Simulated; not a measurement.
# Calculated records

```
1T-SnS2 bilayer (AA) in a perpendicular field
1.0
     3.66726    0.00000    0.00000
    -1.83363    3.17594    0.00000
     0.00000    0.00000   26.77792
S Sn
4 2
Direct
  0.66667 0.33333 0.33610
  0.33333 0.66667 0.44673
  0.66667 0.33333 0.55327
  0.33333 0.66667 0.66390
  0.00000 0.00000 0.39146
  0.00000 0.00000 0.60854
# method: plane-wave DFT, PBE-D3(BJ), built-in PAW (and 1 further level or step)
# program: unnamed code
# settings of one run: cutoff 420 eV, 18×18×1 k-mesh, smearing width 0.02585 eV, 2 layers, stack 1T-SnS2 bilayer (AA), PAW set soft 2
# cost: 12 runs, 5.2 min in all on 4 threads of Arm Neoverse V1, shared host (the runs of this entry)
# notes: The program’s warnings: xc potential rough in thin density. Semilocal functionals give gaps that are too small, and excitons are not included. Spin-orbit coupling is left out, which matters for the bands of elements this heavy.
# gap without field: 1.52 eV
# ionisation energy, upper face: 6.74 eV
# electron affinity, upper face: 5.22 eV
# equivalent conductor thickness, atoms held: 9.74 Å
```

[Logs are printed without paths, hosts, clocks, repeated set-up lines and the standing remarks that a program may print on its own settings, such as how far it seeks lower states.]

[Hosts, paths, dates, database ids (printed as entryN), source tags and the programs' standing remarks are cut or masked in the printed files.]

[Maps of the electrostatic potential energy from the program leave out the sawtooth potential of an applied field or a dipole correction, so their vacuum need not be flat; planar profiles and work functions include it.]
